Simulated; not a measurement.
**Lattice dynamics of (GaN)3(ZnO)1 [0001] superlattice, started as wurtzite**

Wanted: phonon frequencies of (GaN)3(ZnO)1 [0001] superlattice, started as wurtzite and what follows from them.

Program: an electronic-structure code. Level of theory: DFT PBEsol, scalar-relativistic, plane waves, PAW. Results are calculated unless marked as measured.

The structure was built from a prototype and need not be the compound's stable phase.

### Step 1. Set-up

The structure is trigonal, space group P3m1 (No. 156). The conventional cell has a = 3.205 Å, b = 3.205 Å, c = 10.390 Å, α = 90.00°, β = 90.00°, γ = 120.00°. Nearest to Ga lie 1 N at 1.95 Å and 3 O at 1.96 Å. Ga has 4 N at 1.95 to 1.96 Å nearest. Nearest to Ga lie 4 N at 1.95 to 1.96 Å. Nearest to N lie 4 Ga at 1.95 to 1.96 Å. N has 4 Ga at 1.95 to 1.96 Å nearest. Nearest to N lie 1 Ga at 1.95 Å and 3 Zn at 1.96 Å. Farther neighbours and most contacts between anions are not listed.

### Step 2. Rough relaxation

A rough relaxation comes first, because large forces or stress need no tight tolerances yet.

Input file input.yaml:

```yaml
crystal:
  lattice:
    - [3.205, 0.0, 0.0]
    - [-1.6025, 2.77561, 0.0]
    - [0.0, 0.0, 10.39]
  atoms:
    - { symbol: Ga, position: [0.333333, 0.666667, 0.0] }
    - { symbol: Ga, position: [0.666667, 0.333333, 0.25] }
    - { symbol: Ga, position: [0.333333, 0.666667, 0.5] }
    - { symbol: "N", position: [0.333333, 0.666667, 0.1875] }
    - { symbol: "N", position: [0.666667, 0.333333, 0.4375] }
    - { symbol: "N", position: [0.333333, 0.666667, 0.6875] }
    - { symbol: O, position: [0.666667, 0.333333, 0.9375] }
    - { symbol: Zn, position: [0.666667, 0.333333, 0.75] }
kpoints:
  mp_grid: { grid: [9, 9, 2] }
hamiltonian:
  xc: pbesol
scf:
  occupations: { method: gaussian, width: 0.1 }
output:
  forces: true
  stress: true
  eigenvalues: true
relax:
  adjacent_minimum: "off"
  f_tol: 0.05
  max_steps: 80
  cell: { stress_tol: 0.5 }
```

Run with:

```
> dft run input.yaml --threads 8 --pin off --max-ram 14336MiB --backend cpu --events-out ev --progress --plain --runs-dir out
```

Numbers of over 12 decimals in the logs are rounded to 6 here.

Output:

```text
[...]
atoms:
    - { symbol: Ga, position: [0.333333, 0.666667, 0.00618947] }
    - { symbol: Ga, position: [0.666667, 0.333333, 0.254405] }
    - { symbol: Ga, position: [0.333333, 0.666667, 0.502968] }
    - { symbol: N, position: [0.333333, 0.666667, 0.188046] }
    - { symbol: N, position: [0.666667, 0.333333, 0.435946] }
    - { symbol: N, position: [0.333333, 0.666667, 0.685747] }
    - { symbol: O, position: [0.666667, 0.333333, 0.951494] }
    - { symbol: Zn, position: [0.666667, 0.333333, 0.725205] }
[key lines of the parts left out:]
SCF converged after 5 iterations
Free energy (F): -16209.299082 eV
Fermi energy:    10.543511 eV
P = ⅓ Tr σ = 0.0806 GPa (0.806 kbar)
```

Run time: 7 s. Hardware: 8 threads of Intel Xeon 6975P-C (Granite Rapids), shared host; peak memory 0.64 GiB.

Relaxation path:

| step | energy less that of the first step (eV) | largest force component (eV/Å) | pressure (GPa) | volume (Å³) |
| --- | --- | --- | --- | --- |
| 1 | 0.0000 | 2.6212 | 1.29 | 92.43 |
| 2 | -0.2018 | 1.7884 | 0.34 | 92.82 |
| 3 | -0.3835 | 0.4816 | 1.27 | 92.72 |
| 4 | -0.4127 | 0.2653 | -0.79 | 94.59 |
| 5 | -0.4231 | 0.1102 | -0.13 | 94.20 |
| 6 | -0.4240 | 0.0566 | -0.04 | 94.23 |
| 7 | -0.4243 | 0.0115 | 0.00 | 94.19 |
| 8* | -0.4303 | 0.0114 | 0.08 | 94.19 |

Relaxation steps marked * repeat the geometry before them on a plane-wave basis chosen anew for their cell, so energy and pressure can jump there.

Forces are held to the 6 operations that the run works with; a distortion that breaks them can't arise in this run.

| conventional cell, symmetrised | before | after | change |
| --- | --- | --- | --- |
| a (Å) | 3.205 | 3.220 | +0.5 % |
| b (Å) | 3.205 | 3.220 | +0.5 % |
| c (Å) | 10.390 | 10.493 | +1.0 % |
| volume (Å³/atom) | 11.55 | 11.77 | +1.9 % |

The atoms that moved most (Å, as changes of fractional coordinates times the final cell):

| atom | dx | dy | dz | length |
| --- | --- | --- | --- | --- |
| Zn8 | 0.000 | 0.000 | -0.260 | 0.260 |
| O7 | 0.000 | 0.000 | 0.147 | 0.147 |
| Ga1 | 0.000 | 0.000 | 0.065 | 0.065 |
| Ga2 | 0.000 | 0.000 | 0.046 | 0.046 |
| Ga3 | 0.000 | 0.000 | 0.031 | 0.031 |
| N6 | 0.000 | 0.000 | -0.018 | 0.018 |
| N5 | 0.000 | 0.000 | -0.016 | 0.016 |
| N4 | 0.000 | 0.000 | 0.006 | 0.006 |

Final coordinates:

```
Ga N O Zn
1.0
     3.21959    0.00000    0.00000
    -1.60980    2.78825    0.00000
     0.00000    0.00000   10.49278
Ga N O Zn
3 3 1 1
Direct
  0.33333 0.66667 0.00619
  0.66667 0.33333 0.25440
  0.33333 0.66667 0.50297
  0.33333 0.66667 0.18805
  0.66667 0.33333 0.43595
  0.33333 0.66667 0.68575
  0.66667 0.33333 0.95149
  0.66667 0.33333 0.72521
```

This step gave:

```yaml
pressure: 0.08060 GPa
volume_per_atom: 11.77 Å³
gap_on_the_k_mesh: 0 eV
```

In this step the volume went from 11.55 to 11.77 Å³/atom.

### Step 3. Relaxation

The cell and atoms are relaxed, since residual forces and stress would shift the frequencies.

Input file input.yaml:

```yaml
crystal:
  lattice:
    - [3.2195901459, 0.0, 0.0]
    - [-1.609795073, 2.7882468561, 0.0]
    - [0.0, 0.0, 10.4927846475]
  atoms:
    - { symbol: Ga, position: [0.3333333333, 0.6666666667, 0.0061894689] }
    - { symbol: Ga, position: [0.6666666667, 0.3333333333, 0.2544049095] }
    - { symbol: Ga, position: [0.3333333333, 0.6666666667, 0.5029675037] }
    - { symbol: "N", position: [0.3333333333, 0.6666666667, 0.1880464432] }
    - { symbol: "N", position: [0.6666666667, 0.3333333333, 0.4359457715] }
    - { symbol: "N", position: [0.3333333333, 0.6666666667, 0.6857468465] }
    - { symbol: O, position: [0.6666666667, 0.3333333333, 0.951493831] }
    - { symbol: Zn, position: [0.6666666667, 0.3333333333, 0.7252052257] }
kpoints:
  mp_grid: { grid: [12, 12, 4] }
hamiltonian:
  xc: pbesol
scf:
  occupations: { method: gaussian, width: 0.1 }
output:
  forces: true
  stress: true
  eigenvalues: true
relax:
  adjacent_minimum: "off"
  f_tol: 0.005
  max_steps: 80
  cell: { stress_tol: 0.05 }
```

Output:

```text
[...]
Crystal: 8 atoms, lattice volume = 94.194 Å³
Basis set: ecut = 420 eV, 1895 PW (Γ), exchange–correlation on 48×48×144 points (8 copies of the dense FFT grid, shifted against one another)
Bands: 44, of which v1, the nominal top of the filled ones, is band 36 counted from 1 (35 counted from 0)
Symmetry: 6 space group operations
[...]
k-points: 69 of 576 (time reversal used)
[...]
atoms:
    - { symbol: Ga, position: [0.333333, 0.666667, 0.00638924] }
    - { symbol: Ga, position: [0.666667, 0.333333, 0.254466] }
    - { symbol: Ga, position: [0.333333, 0.666667, 0.502691] }
    - { symbol: N, position: [0.333333, 0.666667, 0.188265] }
    - { symbol: N, position: [0.666667, 0.333333, 0.435959] }
    - { symbol: N, position: [0.333333, 0.666667, 0.685381] }
    - { symbol: O, position: [0.666667, 0.333333, 0.951338] }
    - { symbol: Zn, position: [0.666667, 0.333333, 0.725510] }
[key lines of the parts left out:]
SCF converged after 6 iterations
Free energy (F): -16209.289067 eV
Fermi energy:    10.398318 eV
P = ⅓ Tr σ = 0.0029 GPa (0.029 kbar)
```

Run time: 9.6 s. Hardware: 8 threads; peak memory 0.75 GiB; 69 s of CPU time.

The steps of the relaxation:

| step | energy less that of the first step (eV) | largest force component (eV/Å) | pressure (GPa) | volume (Å³) |
| --- | --- | --- | --- | --- |
| 1 | 0.0000 | 0.0432 | 0.13 | 94.19 |
| 2 | 0.0000 | 0.0219 | 0.06 | 94.24 |
| 3 | 0.0000 | 0.0057 | 0.00 | 94.27 |
| 4 | 0.0000 | 0.0023 | 0.00 | 94.27 |
| 5* | -0.0003 | 0.0022 | 0.00 | 94.27 |

Relaxation steps marked * repeat the geometry before them on a plane-wave basis chosen anew for their cell, so energy and pressure can jump there.

The run keeps the 6 symmetry operations that it works with, so distortions that break them were not tested.

| conventional cell, symmetrised | before | after | change |
| --- | --- | --- | --- |
| a (Å) | 3.220 | 3.219 | -0.0 % |
| b (Å) | 3.220 | 3.219 | -0.0 % |
| c (Å) | 10.493 | 10.504 | +0.1 % |
| volume (Å³/atom) | 11.77 | 11.78 | +0.1 % |

This step gave:

- pressure: 0.002905 GPa
- volume per atom: 11.78 Å³

In this step the volume went from 11.77 to 11.78 Å³/atom.

### Step 4. Relaxing to small forces for the phonons

Phonons need a cell at rest on their own settings, so the relaxation is repeated with tight tolerances on forces and stress on the k mesh and occupations of the first response run.

Input file input.yaml:

```yaml
crystal:
  lattice:
    - [3.219139659, 0.0, 0.0]
    - [-1.6095698295, 2.787856723, 0.0]
    - [0.0, 0.0, 10.5040189014]
  atoms:
    - { symbol: Ga, position: [0.3333333333, 0.6666666667, 0.00638924] }
    - { symbol: Ga, position: [0.6666666667, 0.3333333333, 0.2544664803] }
    - { symbol: Ga, position: [0.3333333333, 0.6666666667, 0.5026909217] }
    - { symbol: "N", position: [0.3333333333, 0.6666666667, 0.1882650765] }
    - { symbol: "N", position: [0.6666666667, 0.3333333333, 0.4359591711] }
    - { symbol: "N", position: [0.3333333333, 0.6666666667, 0.6853812332] }
    - { symbol: O, position: [0.6666666667, 0.3333333333, 0.9513378806] }
    - { symbol: Zn, position: [0.6666666667, 0.3333333333, 0.7255099967] }
kpoints:
  mp_grid: { grid: [12, 12, 4] }
hamiltonian:
  xc: pbesol
scf:
  occupations: { method: methfessel_paxton, width: 0.2 }
output:
  forces: true
  stress: true
  eigenvalues: true
  write_density: true
  write_potential: true
  elf: true
  volumetric_format: npy
relax:
  adjacent_minimum: "off"
  f_tol: 0.001
  max_steps: 60
  cell: { stress_tol: 0.01 }
```

Output:

```text
[...]
Crystal: 8 atoms, lattice volume = 94.268 Å³
Basis set: ecut = 420 eV, 1895 PW (Γ), exchange–correlation on 48×48×144 points (8 copies of the dense FFT grid, shifted against one another)
Bands: 44, of which v1, the nominal top of the filled ones, is band 36 counted from 1 (35 counted from 0)
Symmetry: 6 space group operations
[...]
k-points: 69 of 576 (time reversal used)
[...]
atoms:
    - { symbol: Ga, position: [0.333333, 0.666667, 0.00639279] }
    - { symbol: Ga, position: [0.666667, 0.333333, 0.254454] }
    - { symbol: Ga, position: [0.333333, 0.666667, 0.502683] }
    - { symbol: N, position: [0.333333, 0.666667, 0.188269] }
    - { symbol: N, position: [0.666667, 0.333333, 0.435958] }
    - { symbol: N, position: [0.333333, 0.666667, 0.685376] }
    - { symbol: O, position: [0.666667, 0.333333, 0.951298] }
    - { symbol: Zn, position: [0.666667, 0.333333, 0.725569] }
[key lines of the parts left out:]
SCF converged after 6 iterations
Free energy (F): -16209.287982 eV
Fermi energy:    10.402952 eV
P = ⅓ Tr σ = 0.0010 GPa (0.010 kbar)
```

Wall time 8.2 s (8 threads); peak memory 0.75 GiB.

Little changed from the start: no atom moved by 0.005 Å and no cell edge by 0.1 %.

This step gave:

- pressure: 9.55e-4 GPa

ELF in the ac plane at fractional y = 0.333, with atoms of Ga and N and O and Zn within 0.2 Å of it. It is the smooth field of the valence electrons, not physical close to the nuclei.

Values, 24 rows by 14 columns, each cell a mean:
```
0.27 0.17 0.17 0.17 0.22 0.43 0.70 0.78 0.68 0.51 0.58 0.75 0.77 0.59
0.30 0.16 0.13 0.13 0.22 0.46 0.71 0.79 0.73 0.61 0.66 0.77 0.77 0.61
0.16 0.08 0.06 0.07 0.12 0.26 0.48 0.66 0.76 0.80 0.79 0.72 0.58 0.37
0.06 0.05 0.04 0.04 0.05 0.08 0.12 0.18 0.22 0.25 0.24 0.20 0.15 0.10
0.13 0.14 0.15 0.14 0.14 0.13 0.14 0.14 0.14 0.13 0.13 0.14 0.14 0.13
0.22 0.32 0.38 0.37 0.28 0.19 0.17 0.10 0.04 0.02 0.03 0.07 0.14 0.18
0.32 0.50 0.58 0.56 0.43 0.25 0.16 0.05 0.01 0.00 0.00 0.02 0.10 0.19
0.40 0.56 0.62 0.60 0.50 0.30 0.19 0.14 0.09 0.06 0.07 0.11 0.16 0.22
0.35 0.45 0.49 0.48 0.41 0.28 0.19 0.16 0.18 0.18 0.18 0.17 0.16 0.21
0.20 0.25 0.28 0.27 0.23 0.17 0.12 0.09 0.08 0.08 0.08 0.08 0.10 0.13
0.16 0.18 0.19 0.19 0.17 0.16 0.17 0.19 0.21 0.22 0.21 0.20 0.17 0.16
0.22 0.20 0.20 0.20 0.21 0.29 0.47 0.61 0.67 0.68 0.67 0.65 0.56 0.38
0.35 0.21 0.19 0.19 0.28 0.51 0.74 0.80 0.69 0.52 0.59 0.76 0.80 0.66
0.46 0.24 0.16 0.18 0.34 0.61 0.77 0.75 0.49 0.19 0.31 0.64 0.79 0.73
0.34 0.16 0.09 0.11 0.24 0.48 0.66 0.76 0.77 0.75 0.76 0.78 0.73 0.59
0.17 0.08 0.05 0.06 0.12 0.25 0.36 0.44 0.49 0.51 0.50 0.47 0.41 0.31
0.16 0.13 0.12 0.13 0.15 0.18 0.21 0.19 0.14 0.11 0.12 0.17 0.21 0.20
0.24 0.34 0.38 0.37 0.31 0.22 0.20 0.11 0.03 0.12 0.06 0.06 0.15 0.21
0.42 0.57 0.61 0.60 0.51 0.32 0.22 0.15 0.07 0.06 0.06 0.10 0.18 0.25
0.51 0.60 0.63 0.62 0.56 0.42 0.27 0.21 0.20 0.20 0.20 0.20 0.22 0.32
0.37 0.45 0.48 0.47 0.41 0.31 0.21 0.15 0.13 0.12 0.12 0.13 0.16 0.24
0.19 0.24 0.27 0.26 0.22 0.15 0.10 0.07 0.06 0.06 0.06 0.07 0.08 0.12
0.15 0.18 0.19 0.19 0.17 0.15 0.18 0.25 0.33 0.38 0.36 0.29 0.21 0.15
0.19 0.19 0.20 0.20 0.19 0.26 0.47 0.67 0.76 0.78 0.77 0.73 0.59 0.35
```
Columns run along a (3.2 Å), rows up along c (10.5 Å). Atoms in or near the plane, at fractional coordinates: Ga at (0.67, 0.25), N at (0.67, 0.44), O at (0.67, 0.95), Zn at (0.67, 0.73).

Valence density in the ac plane at fractional y = 0.333, with atoms of Ga and N and O and Zn within 0.2 Å of it. It is the smooth field of the valence electrons, not physical close to the nuclei.

Values in e/Å³, 24 rows by 14 columns, each cell a mean:
```
 0  0  0  0  0  0  1  2  5  6  6  3  2  1
 0  0  0  0  0  0  1  2  4  6  5  3  1  1
 0  0  0  0  0  0  0  1  1  2  1  1  0  0
 0  0  0  0  0  0  0  0  0  0  0  0  0  0
 0  0  0  0  0  0  0  0  1  1  1  0  0  0
 0  0  0  0  0  0  1  2  6 12  9  4  1  0
 0  0  0  0  0  0  1  4 15 31 24  8  2  1
 0  0  0  0  0  0  1  1  3  6  5  2  1  0
 0  0  0  0  0  0  0  0  0  0  0  0  0  0
 0  0  0  0  0  0  0  0  0  0  0  0  0  0
 0  0  0  0  0  0  0  0  0  0  0  0  0  0
 0  0  0  0  0  0  0  1  1  1  1  1  0  0
 0  0  0  0  0  0  1  1  2  3  3  2  1  1
 0  0  0  0  0  0  1  2  3  4  3  3  1  1
 0  0  0  0  0  0  1  1  2  2  2  1  1  0
 0  0  0  0  0  0  0  1  1  1  1  1  0  0
 0  0  0  0  0  0  0  1  3  6  5  2  1  0
 0  0  0  0  0  0  1  4 16 35 27  9  2  1
 0  0  0  0  0  0  1  2  7 14 11  4  1  1
 0  0  0  0  0  0  0  0  1  1  1  0  0  0
 0  0  0  0  0  0  0  0  0  0  0  0  0  0
 0  0  0  0  0  0  0  0  0  0  0  0  0  0
 0  0  0  0  0  0  0  0  0  0  0  0  0  0
 0  0  0  0  0  0  0  1  1  2  2  1  1  0
```
Columns run along a (3.2 Å), rows up along c (10.5 Å). Atoms in or near the plane, at fractional coordinates: Ga at (0.67, 0.25), N at (0.67, 0.44), O at (0.67, 0.95), Zn at (0.67, 0.73).

Electrostatic potential energy in the ac plane at fractional y = 0.333, with atoms of Ga and N and O and Zn within 0.2 Å of it. With pseudopotentials it is smooth inside the atoms' cores, unlike the true potential.

Ten even steps from '_' (-37 eV) to '@' (13 eV), each cell a mean:
```
%%%%######%%%%%%++::________--##%%
@@@@%%%%%%@@@@@@**::..____..==##@@
@@@@@@@@@@@@@@@@@@%%##****##%%@@@@
@@@@@@@@@@@@@@@@@@@@@@@@@@@@@@@@@@
@@@@@@@@@@@@@@@@%%##**++++**##%%@@
@@@@@@@@@@@@@@##==--......::--++%%
@@@@@@@@@@@@%%**--::________::==##
@@@@@@@@@@@@@@%%++==::::::--==**%%
@@@@@@@@@@@@@@@@@@%%########%%@@@@
@@@@@@@@@@@@@@@@@@@@@@@@@@@@@@@@@@
@@%%%%%%%%%%@@@@@@@@@@@@@@@@@@@@@@
%%########%%%%@@@@@@%%%%%%%%@@@@@@
%%%%####%%%%%%%%##==..__..::++%%@@
@@@@@@@@@@@@@@%%**..________::##@@
@@@@@@@@@@@@@@@@%%**==::--==##@@@@
@@@@@@@@@@@@@@@@%%%%########%%%%@@
%%@@@@@@@@@@%%##**++========++**##
%%@@@@@@@@@@%%**======++++====++**
%%@@@@@@@@@@%%**++============++##
@@@@@@@@@@@@@@%%##****++++**##%%%%
@@@@@@@@@@@@@@@@@@@@@@%%%%@@@@@@@@
@@@@@@@@@@@@@@@@@@@@@@@@@@@@@@@@@@
%%%%%%##%%%%%%@@@@@@@@@@@@@@@@@@@@
%%##****####%%%%%%##**++++**%%%%%%
```
Columns run along a (3.2 Å; values clipped at the 3rd and 97th percentile), rows up along c (10.5 Å). Atoms in or near the plane, at fractional coordinates: Ga at (0.67, 0.25), N at (0.67, 0.44), O at (0.67, 0.95), Zn at (0.67, 0.73).

The largest force component left is 0.83 meV/Å and the pressure is 0.001 GPa, within the tolerances set. The cell now holds 11.78 Å³/atom.

(Continued in part 2 of 2.)

[Logs are printed without paths, hosts, clocks, repeated set-up lines and the standing remarks that a program may print on its own settings, such as how far it seeks lower states.]

[Hosts, paths, dates, database ids (printed as entryN), source tags and the programs' standing remarks are cut or masked in the printed files.]
